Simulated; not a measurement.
# Br on Pd(111): change of the work function, part 2 of 3

Aim: the work function of Pd(111) at several coverages of Br (fcc site), and the dipole that each adsorbate carries.

Plane-wave DFT, PBE, built-in PAW.

So far, work function, upper face (eV): step 2 (the clean slab) 5.27.

## Step 3: Adsorbate added, k-mesh 6×6×1, coverage 0.25 ML

System of this step: Br/Pd(111). The cell holds 17 atoms: 16 Pd and 1 Br. Its edges and angles: a = 5.501 Å, b = 5.501 Å, c = 26.987 Å, α = 90.0°, β = 90.0°, γ = 60.0°. Vacuum lies along c.

The clean slab as it ended is repeated in the plane and the adsorbate is set on one face; the cell's size fixes the coverage, and the k-mesh shrinks with it to keep the sampling density about even. Adsorbate and upper layers relax, since the dipole depends on the height.

The input, input.yaml:

```yaml
crystal:
  lattice:
    - [5.5012907577, 0.0, 0.0]
    - [2.7506453788, 4.7642575497, 0.0]
    - [0.0, 0.0, 26.9871236221]
  atoms:
    - { symbol: Pd, position: [0.0, 0.0, 0.3334923768] }
    - { symbol: Pd, position: [0.1666666667, 0.1666666667, 0.4167132706] }
    - { symbol: Pd, position: [0.3333333333, 0.3333333333, 0.5017164829] }
    - { symbol: Pd, position: [0.0, 0.0, 0.5870807312] }
    - { symbol: Pd, position: [0.0, 0.5, 0.3334923768] }
    - { symbol: Pd, position: [0.1666666667, 0.6666666667, 0.4167132706] }
    - { symbol: Pd, position: [0.3333333333, 0.8333333333, 0.5017164829] }
    - { symbol: Pd, position: [0.0, 0.5, 0.5870807312] }
    - { symbol: Pd, position: [0.5, 0.0, 0.3334923768] }
    - { symbol: Pd, position: [0.6666666667, 0.1666666667, 0.4167132706] }
    - { symbol: Pd, position: [0.8333333333, 0.3333333333, 0.5017164829] }
    - { symbol: Pd, position: [0.5, 0.0, 0.5870807312] }
    - { symbol: Pd, position: [0.5, 0.5, 0.3334923768] }
    - { symbol: Pd, position: [0.6666666667, 0.6666666667, 0.4167132706] }
    - { symbol: Pd, position: [0.8333333333, 0.8333333333, 0.5017164829] }
    - { symbol: Pd, position: [0.5, 0.5, 0.5870807312] }
    - { symbol: Br, position: [0.1666666667, 0.1666666667, 0.6665076232] }
kpoints:
  mp_grid: { grid: [6, 6, 1] }
hamiltonian:
  xc: pbe
scf:
  occupations: { method: fermi_dirac, width: 0.1 }
  convergence: { dr2_threshold: 1.0e-08 }
efield:
  axis: 3
  dipole_correction: true
  ramp_position: 0.97
  ramp_width: 0.06
relax:
  f_tol: 0.02
  max_steps: 60
  constraints: [{ sites: [0, 1, 4, 5, 8, 9, 12, 13] }]
output:
  dos: { projected: true, e_range: [-8, 4] }
  write_potential: true
  write_density: true
  volumetric_format: npy
  elf: true
```

On the command line:

```console
$ dft run input.yaml --threads 4 --pin off --max-ram 6144MiB --backend cpu --events-out ev --progress --plain --runs-dir out
```

Numbers of over 12 decimals in the logs are rounded to 6 here.

What it wrote:

```text
[...]
Crystal: 17 atoms, lattice volume = 707.321 Å³
Basis set: ecut = 420 eV, 13801 PW (Γ), exchange–correlation on 80×80×384 points (8 copies of the dense FFT grid, shifted against one another)
Bands: 177, of which v1, the nominal top of the filled ones, is band 148 counted from 1 (147 counted from 0)
Symmetry: 6 space group operations
[...]
k-points: 7 of 36 (time reversal used)
[...]
SCF iter   1: F=—  HF=-114346.370485 eV  |F-HF|=—  |Δ(HF+E_count)|=         —  Δρ=8.53e-3  dr2=3.28e0  ethr=1.77e-3  p=-0.029 e·Å  D=-7.53e-3 V/Å  ΔV_dip=0.20 eV  dr2_dipole=5.87e-4  V_vac-E_F(+/−)=5.12/4.91 eV  ⟨swp⟩=7.6  Hψ=5745  notcnv=0  defer=61
[...]
SCF iter  13: F=-114346.285269 eV  HF=-114346.285269 eV  |F-HF|=1.09e-8  |Δ(HF+E_count)|=   8.80e-9  Δρ=3.25e-7  dr2=1.49e-9  ethr=3.39e-12  p=-0.024 e·Å  D=-6.01e-3 V/Å  ΔV_dip=0.16 eV  dr2_dipole=3.46e-13  V_vac-E_F(+/−)=5.39/5.23 eV  ⟨swp⟩=17.3  Hψ=9080  notcnv=0
SCF 1 converged in 13 iterations: F = -114346.285269 eV  dr2 = 1.49e-9
[...]
relax step   1: F+E_penalty+E_count = -114346.28526942 eV  Δ(F+E_penalty+E_count) = +0.000e0 eV  max|allowed force component| = 6.205e-1 eV/Å  Δτ_max = 0.0000 Å  (13 SCF iters, accepted)
[...]
SCF iter  14: F=-114346.358162 eV  HF=-114346.358162 eV  |F-HF|=5.88e-9  |Δ(HF+E_count)|=   7.01e-9  Δρ=3.58e-7  dr2=2.56e-9  ethr=3.39e-12  p=0.011 e·Å  D=2.91e-3 V/Å  ΔV_dip=-0.08 eV  dr2_dipole=1.50e-10  V_vac-E_F(+/−)=5.15/5.23 eV  ⟨swp⟩=15.4  Hψ=8348  notcnv=0
SCF 2 converged in 14 iterations: F = -114346.358162 eV  dr2 = 2.56e-9
relax step   2: F+E_penalty+E_count = -114346.35816221 eV  Δ(F+E_penalty+E_count) = -7.289e-2 eV  max|allowed force component| = 1.296e-1 eV/Å  Δτ_max = 0.1250 Å  (14 SCF iters, accepted)
SCF iter   1: F=—  HF=-114346.360302 eV  |F-HF|=—  |Δ(HF+E_count)|=         —  Δρ=9.44e-4  dr2=4.30e-3  ethr=9.90e-5  p=0.011 e·Å  D=2.91e-3 V/Å  ΔV_dip=-0.08 eV  dr2_dipole=1.62e-4  V_vac-E_F(+/−)=5.15/5.23 eV  ⟨swp⟩=2.0  Hψ=2169  notcnv=0  defer=94
[...]
SCF iter  11: F=-114346.360344 eV  HF=-114346.360344 eV  |F-HF|=5.79e-9  |Δ(HF+E_count)|=   2.57e-8  Δρ=3.01e-7  dr2=2.40e-9  ethr=3.39e-12  p=0.014 e·Å  D=3.62e-3 V/Å  ΔV_dip=-0.10 eV  dr2_dipole=2.97e-10  V_vac-E_F(+/−)=5.13/5.23 eV  ⟨swp⟩=12.1  Hψ=7905  notcnv=0
SCF 3 converged in 11 iterations: F = -114346.360344 eV  dr2 = 2.40e-9
relax step   3: F+E_penalty+E_count = -114346.36034403 eV  Δ(F+E_penalty+E_count) = -2.182e-3 eV  max|allowed force component| = 2.916e-2 eV/Å  Δτ_max = 0.0136 Å  (11 SCF iters, accepted)
SCF iter   1: F=—  HF=-114346.359456 eV  |F-HF|=—  |Δ(HF+E_count)|=         —  Δρ=1.51e-4  dr2=2.35e-4  ethr=3.92e-7  p=0.014 e·Å  D=3.62e-3 V/Å  ΔV_dip=-0.10 eV  dr2_dipole=2.01e-5  V_vac-E_F(+/−)=5.13/5.23 eV  ⟨swp⟩=3.0  Hψ=2491  notcnv=0
[...]
SCF iter   9: F=-114346.360457 eV  HF=-114346.360457 eV  |F-HF|=1.41e-8  |Δ(HF+E_count)|=   4.28e-8  Δρ=3.95e-7  dr2=2.92e-9  ethr=3.39e-12  p=0.013 e·Å  D=3.40e-3 V/Å  ΔV_dip=-0.09 eV  dr2_dipole=4.88e-10  V_vac-E_F(+/−)=5.14/5.23 eV  ⟨swp⟩=11.0  Hψ=8145  notcnv=0
SCF 4 converged in 9 iterations: F = -114346.360457 eV  dr2 = 2.92e-9
relax step   4: F+E_penalty+E_count = -114346.36045713 eV  Δ(F+E_penalty+E_count) = -1.131e-4 eV  max|allowed force component| = 7.045e-4 eV/Å  Δτ_max = 0.0023 Å  (9 SCF iters, accepted)
NSCF: frozen V_eff on 7 k-points
[...]
WARN: The output density's exchange-correlation potential varies sharply where the density is thin. Do not read a vacuum level from v_tot or v_xc, or from such a field of the output density. On a cell that repeats whose density bears no net charge and no dipole along the vacuum's axis use v_es (v_loc + v_h of the components); under efield.dipole_correction with no amplitude use v_es + v_field, which holds any externa [...]
SCF converged after 9 iterations
Free energy (F): -114346.360457 eV
[...]
Internal energy: -114345.264676 eV  (E = F + TS)
E sigma→0 (E₀):  -114345.812566 eV
Entropy (-TS):   -1.095781 eV (-64.458 meV/atom)
Fermi energy:    3.546447 eV
Dipole field:    D = 0.003380 V/Å  (p = 0.013213 e·Å, saw-weighted, corrected)
Work function:   Φ+ = 5.1361 eV   Φ− = 5.2273 eV
[...]
--- Forces (eV/Å), atoms counted from 1 ---
  atom   1  Pd     0.00538325     0.00310802    -0.31138288
  atom   2  Pd    -0.00000000    -0.00000000     0.25873538
  atom   3  Pd    -0.00060468    -0.00034911    -0.00027186
  atom   4  Pd    -0.00032409    -0.00018711    -0.00003075
  atom   5  Pd     0.00000000    -0.00621605    -0.31138288
  atom   6  Pd    -0.08552344     0.04937698     0.34365047
  atom   7  Pd    -0.00000000     0.00069822    -0.00027186
  atom   8  Pd    -0.00000000     0.00037422    -0.00003075
  atom   9  Pd    -0.00538325     0.00310802    -0.31138288
  atom  10  Pd     0.00000000    -0.09875396     0.34365047
  atom  11  Pd     0.00060468    -0.00034911    -0.00027186
  atom  12  Pd     0.00032409    -0.00018711    -0.00003075
  atom  13  Pd     0.00000000    -0.00000000    -0.35507586
  atom  14  Pd     0.08552344     0.04937698     0.34365047
  atom  15  Pd    -0.00000000    -0.00000000     0.00003511
  atom  16  Pd    -0.00000000     0.00000000    -0.00027953
  atom  17  Br    -0.00000000     0.00000000     0.00070448
  max |Σ_I F_I| component: 1.45e-5 eV/Å
--- Band table (eV; the first three rows and the last of 7) ---
  k-point 0: bands = [... 144 lower, 3.6839, 3.7557, 3.7965, 3.7965, 3.8778, 3.8837, 3.8837, 4.3419, ... 25 higher]
  k-point 1: bands = [... 144 lower, 3.5566, 3.5643, 3.5968, 3.6354, 3.6905, 3.7214, 3.7254, 4.3741, ... 25 higher]
  k-point 2: bands = [... 144 lower, 3.3839, 3.4350, 3.4866, 3.4919, 3.5466, 3.6388, 3.7016, 3.7258, ... 25 higher]
  k-point 6: bands = [... 144 lower, 3.2803, 3.2808, 3.3025, 3.3408, 3.3414, 3.3670, 3.3696, 3.5129, ... 25 higher]
--- Relaxed structure (4 steps of the walk, 4 accepted, 0 SCFs on fresh bases) ---
  F+E_penalty+E_count = -114346.36045713 eV   max|allowed force component| = 7.045e-4 eV/Å
  atoms:
    - { symbol: Pd, position: [-1.7959490104491815e-17, -1.7959490104491818e-17, 0.3334923768] }
    - { symbol: Pd, position: [0.166667, 0.166667, 0.4167132706] }
    - { symbol: Pd, position: [0.333055, 0.333055, 0.501254] }
    - { symbol: Pd, position: [-0.00293032, -0.00293032, 0.587881] }
    - { symbol: Pd, position: [-2.7755575615628914e-17, 0.500000, 0.3334923768] }
    - { symbol: Pd, position: [0.166667, 0.666667, 0.4167132706] }
    - { symbol: Pd, position: [0.333055, 0.833891, 0.501254] }
    - { symbol: Pd, position: [-0.00293032, 0.505861, 0.587881] }
    - { symbol: Pd, position: [0.500000, -1.7959490104491818e-17, 0.3334923768] }
    - { symbol: Pd, position: [0.666667, 0.166667, 0.4167132706] }
    - { symbol: Pd, position: [0.833891, 0.333055, 0.501254] }
    - { symbol: Pd, position: [0.505861, -0.00293032, 0.587881] }
    - { symbol: Pd, position: [0.500000, 0.500000, 0.3334923768] }
    - { symbol: Pd, position: [0.666667, 0.666667, 0.4167132706] }
    - { symbol: Pd, position: [0.833333, 0.833333, 0.503846] }
    - { symbol: Pd, position: [0.500000, 0.500000, 0.585797] }
    - { symbol: Br, position: [0.166667, 0.166667, 0.661999] }
```

The job ended after 68 s (4 threads of Intel Xeon Platinum 8488C (Sapphire Rapids), shared host; peak memory 3 GiB; 4.4 min of CPU time).

This run has no spin polarisation although its electron count is odd.

Step by step:

```csv
step,energy less that of the first step (eV),largest force component (eV/Å)
1,0.0000,0.6205
2,-0.0729,0.1296
3,-0.0751,0.0292
4,-0.0752,0.0007
```

The run keeps the 6 symmetry operations that it works with, so distortions that break them were not tested.

The atoms that moved most (Å):

```csv
atom,dx,dy,dz,length
Br17,0.000,0.000,-0.122,0.122
Pd15,0.000,0.000,0.057,0.057
Pd4,-0.024,-0.014,0.022,0.035
Pd8,0.000,0.028,0.022,0.035
Pd12,0.024,-0.014,0.022,0.035
Pd16,0.000,0.000,-0.035,0.035
Pd7,0.000,0.003,-0.012,0.013
Pd3,-0.002,-0.001,-0.012,0.013
```

The relaxed structure:

```cif
data_structure
_symmetry_space_group_name_H-M 'P 1'
_symmetry_Int_Tables_number 1
_cell_length_a 5.5013
_cell_length_b 5.5013
_cell_length_c 26.9871
_cell_angle_alpha 90.000
_cell_angle_beta 90.000
_cell_angle_gamma 60.000
_cell_volume 707.32
loop_
_atom_site_label
_atom_site_type_symbol
_atom_site_fract_x
_atom_site_fract_y
_atom_site_fract_z
_atom_site_occupancy
Pd1 Pd 0.00000 0.00000 0.33349 1
Pd2 Pd 0.16667 0.16667 0.41671 1
Pd3 Pd 0.33305 0.33305 0.50125 1
Pd4 Pd 0.99707 0.99707 0.58788 1
Pd5 Pd 0.00000 0.50000 0.33349 1
Pd6 Pd 0.16667 0.66667 0.41671 1
Pd7 Pd 0.33305 0.83389 0.50125 1
Pd8 Pd 0.99707 0.50586 0.58788 1
Pd9 Pd 0.50000 0.00000 0.33349 1
Pd10 Pd 0.66667 0.16667 0.41671 1
Pd11 Pd 0.83389 0.33305 0.50125 1
Pd12 Pd 0.50586 0.99707 0.58788 1
Pd13 Pd 0.50000 0.50000 0.33349 1
Pd14 Pd 0.66667 0.66667 0.41671 1
Pd15 Pd 0.83333 0.83333 0.50385 1
Pd16 Pd 0.50000 0.50000 0.58580 1
Br17 Br 0.16667 0.16667 0.66200 1
```

Numbers from this step:

- energy at zero smearing: -114345.8126 eV
- work function, upper face: 5.136 eV
- work function, lower face: 5.227 eV
- dipole along the normal: 0.01321 e·Å
- step between the vacuum levels: -0.09122 eV

Running mean over 2.246 Å of the planar mean; the ramp of the sawtooth is left out. The electron's electrostatic potential energy less the Fermi level by z:

z (Å), electron's electrostatic potential energy less the Fermi level (eV) and a bar from the least value:
```
        4       5.23 ##############################
        5       5.22 ##############################
        6       5.17 ##############################
        7       4.37 ############################
        8      -3.13 ############
        9      -8.27 #
       10      -8.49 
       11      -8.56 
       12      -8.21 #
       13      -8.33 #
       14      -8.32 #
       15      -8.03 #
       16      -8.44 
       17      -4.20 #########
       18       1.11 #####################
       19       3.31 ##########################
       20       5.02 ##############################
       21       5.13 ##############################
       22       5.14 ##############################
       23       5.14 ##############################
```

The density of states has structure finer than the step of the table below, so its rows give means over 0.5 eV, whole bins alone (the curve runs from -8 to 1.98 eV). Peaks (eV: height): -3.46: 67.6, -2.71: 67.8, -2.56: 53.5, -2.44: 74.8, -2.35: 59.9, -0.33: 61.2, -0.18: 57.6.

Density of states against energy, zero at the Fermi level; means over each step:

energy (eV), density of states (states/eV a cell) and a bar:
```
     -7.0        0.0 
     -6.5        0.6 
     -6.0        1.3 #
     -5.5        4.2 ###
     -5.0       11.8 ########
     -4.5       30.7 #####################
     -4.0       29.9 ####################
     -3.5       25.5 #################
     -3.0       28.7 ###################
     -2.5       44.8 ##############################
     -2.0       32.8 ######################
     -1.5       30.9 #####################
     -1.0       34.0 #######################
     -0.5       33.6 #######################
      0.0       35.7 ########################
      0.5        3.3 ##
      1.0        5.1 ###
      1.5        4.5 ###
```

Projected DOS per atom over height of the atomic layer and energy from the Fermi level. Layers: Pd4 Pd4 Pd4 Pd4 Br from below.

Values in states/eV, 22 rows by 5 columns, each cell a mean:
```
0.04 0.03 0.04 0.05 0.08
0.06 0.04 0.05 0.06 0.08
0.08 0.10 0.12 0.11 0.16
0.29 0.23 0.23 0.27 0.22
2.18 2.47 2.32 1.95 0.79
2.20 1.79 1.69 1.99 0.48
2.48 1.65 1.67 2.36 0.38
2.11 1.58 1.87 2.15 0.52
2.17 1.27 1.38 2.02 0.54
2.83 2.54 2.47 2.33 0.58
1.96 2.07 2.06 1.97 0.47
1.25 1.43 1.65 1.41 0.84
1.46 1.38 1.64 1.70 1.53
1.73 2.50 1.97 1.61 1.79
0.80 2.23 2.08 1.14 1.92
0.14 0.45 0.52 0.40 1.18
0.02 0.03 0.05 0.20 1.19
0.01 0.01 0.01 0.03 0.18
0.00 0.00 0.00 0.00 0.04
0.00 0.00 0.00 0.00 0.00
0.00 0.00 0.00 0.00 0.00
0.00 0.00 0.00 0.00 0.00
```
Columns: height of the atomic layer (Å) from 9 to 17.9 (not evenly spaced); rows upwards: energy from the Fermi level (eV) from -7.96 to 1.95.

Valence density in the ca plane at fractional y = 0.167, with atoms of Pd and Br within 0.2 Å of it. It is the smooth field of the valence electrons, not physical close to the nuclei.

Ten steps, logarithmic in the rise over the least value, from '0' (0 e/Å³) to '9' (12 e/Å³), each cell a mean:
```
55422222222355432345532222210000000000000000
55322233222355432345532111000000000000000000
44322466422344322234421000000000000000000000
22224799742222211122221000000000000000000000
22224899852222211122211000000000000000000000
22224899842222211122211000000000000000000000
33223577632233221233321000000000000000000000
55322343322345422245431100000000000000000000
65422222222356532345532111100000000000000000
54322344322345422244432333321000000000000000
33223577632233321223323444431000000000000000
22224899842222211122223443442000000000000000
22224899852222111112223432442000000000000000
22224798742222211122223444432000000000000000
44322455422344322234432344421000000000000000
```
Columns run along c (16.0 Å, from fractional 0.33 to 0.92 of the cell), rows up along a (5.5 Å). Atoms in or near the plane, at fractional coordinates: Pd at (0.42, 0.17), Pd at (0.42, 0.67), Br at (0.66, 0.17).

ELF in the ca plane at fractional y = 0.167, with atoms of Pd and Br within 0.2 Å of it. It is the smooth field of the valence electrons, not physical close to the nuclei.

Ten even steps from '0' (0.00) to '9' (0.88), each cell a mean:
```
44322222222344322234422478875210000000000000
44322222222344322234431134542100000000000000
32222344322233221223321111110000000000000000
22222555532222211122221100000000000000000000
22223544532222211122221100000000000000000000
22223544532222211122221100000000000000000000
22222455422222221222221100000000000000000000
43222233222234322234431112321000000000000000
44322222222344322234431357764200000000000000
43222233222234321233323699986310000000000000
22222455422222211122225888998520000000000000
22223544532222211111137721598520000000000000
22223544532222211111137600498620000000000000
22222555532222211122126854898520000000000000
33222344322233221223224899997420000000000000
```
Columns run along c (16.0 Å, from fractional 0.33 to 0.92 of the cell), rows up along a (5.5 Å). Atoms in or near the plane, at fractional coordinates: Pd at (0.42, 0.17), Pd at (0.42, 0.67), Br at (0.66, 0.17).

Electrostatic potential energy in the ca plane at fractional y = 0.167, with atoms of Pd and Br within 0.2 Å of it. With pseudopotentials it is smooth inside the atoms' cores, unlike the true potential.

Ten even steps from '0' (-50 eV) to '9' (9 eV), each cell a mean:
```
55799988999855689875689999999999999999999999
55799988999855689875689999999999999999999999
77898755789877899987789999999999999999999999
89997300379998999998999999999999999999999999
99996100169999999999999999999999999999999999
99997200269999999999999999999999999999999999
88998522589988899988899999999999999999999999
66899877899866789876689999999999999999999999
55799999999754689865579999999999999999999999
66899877899866789976789887899999999999999999
88998522589988899988888521489999999999999999
99997200269999999999997200059999999999999999
99996100169999999999997100059999999999999999
88997311379998999998898300179999999999999999
77898755789877899987788755789999999999999999
```
Columns run along c (16.0 Å, from fractional 0.33 to 0.92 of the cell; values clipped at the 3rd and 97th percentile), rows up along a (5.5 Å). Atoms in or near the plane, at fractional coordinates: Pd at (0.42, 0.17), Pd at (0.42, 0.67), Br at (0.66, 0.17).

The relaxation took 4 steps and lowered the energy by 0.075 eV; the largest force on the free atoms ends at 7.0e-4 eV/Å.

By hand: a sheet of dipoles makes a step −p/(ε₀A) in the electron's potential. With e/ε₀ = 180.95 V·Å, p = 0.01321 e·Å and A = 26.21 Å², that is −180.95 × (0.01321) / 26.21 = -0.091 eV, and the two vacuum levels of the run differ by -0.091 eV.

The covered face has 5.14 eV, -0.13 eV against the clean one; the bare back face has moved by -0.02 eV, a measure of how thin the slab is.

(Continued in part 3 of 3.)

[Logs are printed without paths, hosts, clocks, repeated set-up lines and the standing remarks that a program may print on its own settings, such as how far it seeks lower states.]

[Hosts, paths, dates, database ids (printed as entryN), source tags and the programs' standing remarks are cut or masked in the printed files.]

[Maps of the electrostatic potential energy from the program leave out the sawtooth potential of an applied field or a dipole correction, so their vacuum need not be flat; planar profiles and work functions include it.]

[The density of states shown here was stored with 400 of the rows of the run's finer table, so its peaks can read low, often by over a quarter, or be missed, and its means over a window can be off by a tenth or more.]
